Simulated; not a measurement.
# Racah parameters and a test of sphericity for the screened Au d shell in cubic NaAuF₃

## Problem

A many-body or DFT+U calculation for a d shell usually takes its Coulomb interaction from three numbers, as if the ion were a free atom. In a crystal the orbitals and the screening have only the symmetry of the site, and three numbers may not suffice. The question is examined here for gold in a hypothetical compound, NaAuF₃ in the ideal cubic perovskite structure, relaxed without spin polarisation.

The screened interaction was computed by constrained RPA in a model that gives the Au d and the anion p states orbitals of their own. U(m,m′) denotes a direct element, J(m,m′) an exchange element and V(m,m) a bare, unscreened direct element.

| quantity | symbol | value | unit | origin |
| --- | --- | --- | --- | --- |
| exchange element between x²−y² and xy | J(x^2-y^2,xy) | 0.372 | eV | computed [1] |
| exchange element between z² and xy | J(z^2,xy) | 0.593 | eV | computed [1] |
| direct element within one t₂g orbital | U(xy,xy) | 6.812 | eV | computed [1] |
| bare direct element within a t₂g orbital, a measure of its compactness | V(xy,xy) | 16.84 | eV | computed [1] |
| the same within an e_g orbital | V(z^2,z^2) | 17.18 | eV | computed [1] |

[1] Computed: unnamed code, constrained RPA on PBEsol, plane waves, PAW.

1. Which relations between the elements follow from spherical symmetry, and which of them hold in any cubic crystal and so test nothing?
2. Find Racah's A, B and C from the two exchange elements and the screened direct element, and from them the Slater integrals and the averaged Hund coupling.
3. Predict the exchange and direct elements within the t₂g and e_g sets, and compare them with the constrained RPA values.
4. Use the bare elements to find where the shell departs from a sphere.

## Solution

### From the interaction integral to three parameters

For real orbitals φₘ and a screened interaction W,

U(m,m′) = ∬ φₘ(r)² W(r,r′) φₘ′(r′)² d³r d³r′

J(m,m′) = ∬ φₘ(r) φₘ′(r) W(r,r′) φₘ(r′) φₘ′(r′) d³r d³r′

Two approximations make the shell atomic. First, all five orbitals share one radial function R(r), multiplied by a real harmonic with l = 2. Second, W is unchanged when both points are rotated together about the nucleus, so that it depends on r, r′ and the angle γ between them:

W = Σₖ wₖ(r,r′) Pₖ(cos γ)

The bare interaction is the special case in which wₖ is proportional to r₍<₎ᵏ/r₍>₎ᵏ⁺¹, with r₍<₎ and r₍>₎ the smaller and larger radius. A product of two l = 2 harmonics contains only l = 0, 2 and 4, which leaves three radial integrals:

Fᵏ = ∬ R(r)² wₖ(r,r′) R(r′)² r² r′² dr dr′, k = 0, 2, 4

Racah's combinations are

A = F⁰ − F⁴/9

B = F²/49 − 5F⁴/441

C = 35F⁴/441

The angular integrals then give

J(x²−y²,xy) = C

J(z²,xz) = B + C

J(xy,xz) = J(x²−y²,xz) = 3B + C

J(z²,xy) = J(z²,x²−y²) = 4B + C

U(m,m) = A + 4B + 3C

U(m,m′) = U(m,m) − 2J(m,m′)

### What cubic symmetry already guarantees

A rotation of the cube turns z² into a mixture of z² and x²−y² with weights 1/4 and 3/4. Hence J(z²,xz) and J(x²−y²,xz) follow from the two exchange inputs in any cubic crystal, and no e_g–t₂g exchange element can test sphericity.

The elements inside each set can. A sphere requires J(xy,xz) to equal J(x²−y²,xz), J(z²,x²−y²) to equal J(z²,xy), and U to be the same on e_g and t₂g orbitals.

### Racah parameters and Slater integrals

The first exchange element is C itself:

C = J(x²−y²,xy) = 0.372 eV

The difference of the two exchange elements gives B:

B = [J(z²,xy) − J(x²−y²,xy)]/4 = (0.593 eV − 0.372 eV)/4 = 0.0552 eV

The direct element then fixes A:

A = U(xy,xy) − 4B − 3C = 6.812 eV − 4 × 0.0552 eV − 3 × 0.372 eV = 5.475 eV

Inverting Racah's definitions,

F⁴ = 441C/35 = 441 × 0.372 eV/35 = 4.69 eV

F² = 49B + 7C = 49 × 0.0552 eV + 7 × 0.372 eV = 5.31 eV

F⁰ = A + F⁴/9 = 5.475 eV + 4.69 eV/9 = 6.00 eV

F⁴/F² = 4.69 eV/5.31 eV = 0.883

The Slater-averaged Hund coupling is

J_S = (F² + F⁴)/14 = (5.31 eV + 4.69 eV)/14 = 0.714 eV

This is 7/5 of the mean exchange element over the ten orbital pairs. It must not be put in place of Kanamori's J for the t₂g shell, which is 3B + C.

### Predictions within the two sets

For two t₂g orbitals,

J(xy,xz) = 3B + C = 3 × 0.0552 eV + 0.372 eV = 0.538 eV

U(xy,xz) = U(xy,xy) − 2J(xy,xz) = 6.812 eV − 2 × 0.538 eV = 5.736 eV

For the e_g orbitals,

J(z²,x²−y²) = 4B + C = 4 × 0.0552 eV + 0.372 eV = 0.593 eV

U(z²,z²) = A + 4B + 3C = 5.475 eV + 4 × 0.0552 eV + 3 × 0.372 eV = 6.812 eV

The last two results return input values, as they must: their content is the equality that a sphere demands.

| step | symbol | value | unit |
| --- | --- | --- | --- |
| Racah C | C | 0.372 | eV |
| Racah B | B | 0.0552 | eV |
| Racah A | A | 5.475 | eV |
| Slater integral F⁴ | F^4 | 4.69 | eV |
| Slater integral F² | F^2 | 5.31 | eV |
| Slater integral F⁰ | F^0 | 6.00 | eV |
| ratio F⁴/F² | F^4/F^2 | 0.883 | – |
| predicted exchange between two t₂g orbitals | J(xy,xz) | 0.538 | eV |
| predicted exchange between the two e_g orbitals | J(z^2,x^2-y^2) | 0.593 | eV |
| predicted direct element between two t₂g orbitals | U'(xy,xz) | 5.736 | eV |
| predicted direct element within an e_g orbital | U(z^2,z^2) | 6.812 | eV |
| Slater-averaged Hund coupling | J_S | 0.714 | eV |

### Comparison with the constrained RPA elements

The references are other elements of the same constrained RPA calculation. The comparison therefore tests the spherical form, not the accuracy of the interaction.

| quantity | this estimate | held against | unit | estimate less reference |
| --- | --- | --- | --- | --- |
| exchange between t₂g orbitals | 0.538 | 0.527 (a) | eV | +0.011 (+2.1 %) |
| exchange between e_g orbitals | 0.593 | 0.600 (a) | eV | −0.0070 (−1.2 %) |
| direct element between t₂g orbitals | 5.736 | 5.756 (a) | eV | −0.020 (−0.3 %) |
| direct element within an e_g orbital | 6.812 | 6.864 (a) | eV | −0.052 (−0.8 %) |

(a) Full calculation, as in [1].

The relations hold to about 2 % or better, but the misses exceed the rounding. The miss in the direct element between t₂g orbitals is not a separate failure. The predicted exchange is 0.011 eV too high and enters twice with a minus sign, which accounts for the −0.020 eV within rounding.

### Where the shell departs from a sphere

At an octahedral site the e_g orbitals point at the anions and might be expected to spread more. The bare elements show the opposite for these orbitals: V is 17.18 eV on e_g and 16.84 eV on t₂g, so the e_g orbital is the more compact. This is possible because the anion p states have their own orbitals in the model and need not appear as tails of the d orbitals.

This difference can also account for the signs of the exchange misses. If a radial function is stretched uniformly, its bare Slater integrals fall as the inverse of the length. The 2 % difference in V thus suggests a similar difference in bare exchange between the sets. The inputs are mixed e_g–t₂g elements and should lie about halfway, making the prediction some 1 % too low for e_g and 1 % too high for t₂g. The actual misses are −1.2 % and +2.1 %. This argument carries the bare scaling over to the screened exchange, which is reasonable because exchange is screened much less than the direct interaction. The remaining 1 % or so for t₂g may come from angular distortion of the orbitals or from screening that has only cubic symmetry; this is conjecture.

For the direct elements, the lead of e_g shrinks from 0.34 eV in V to 0.052 eV in U. Screening removes most of the difference, so the near equality of U on the two sets owes something to compensation and is not proof of equal orbitals.

### Spherical form, but not an atomic ratio

Three parameters describe this d shell well. They are not simply those of a free atom, however, for which F⁴/F² is roughly 0.6 to 0.7. The full calculation shows that screening is the cause: the bare interaction gives a ratio in the atomic range, and screening lowers the quadrupole part, F², by about a third but the more rapidly varying k = 4 part by much less. Fixing the ratio at an atomic value while keeping J_S would make B too large and C too small.

The result belongs to this choice of orbitals and energy window. It also belongs to the cubic cell: divalent gold, nominally d⁹, is prone to Jahn–Teller distortion or disproportionation, either of which could lower the site symmetry and split elements that are equal here.

### The limiting input

For F⁰ the limiting input is U(xy,xy), which F⁰ follows one for one. A change of orbitals or energy window can easily move such an element by roughly 10 %, or 0.7 eV, far more than any departure from sphericity found here.

For F⁴/F² the direct element drops out, and the balance of the two exchange elements decides:

F² = (49/4) J(z²,xy) − (21/4) J(x²−y²,xy)

Since F⁴ is proportional to J(x²−y²,xy), raising that element by 1 % raises the ratio by about 1.4 %. Bringing the ratio down to an atomic value would require J(x²−y²,xy) to be about a fifth smaller, so departures of 1 to 2 % from the spherical form cannot account for it.

Measured cost of this study's runs, whether or not they are used above (PBEsol, NaAuF3, 5 atoms, k-mesh 6×6×6, cutoff 420 eV), all on 4 threads of Intel Xeon Platinum 8559C (Emerald Rapids), shared host:

| run | screening k-mesh | wall time |
| --- | --- | --- |
| cell relaxation | – | 2.8 s |
| SCF and constrained RPA | 4×4×4 | 2.1 min |
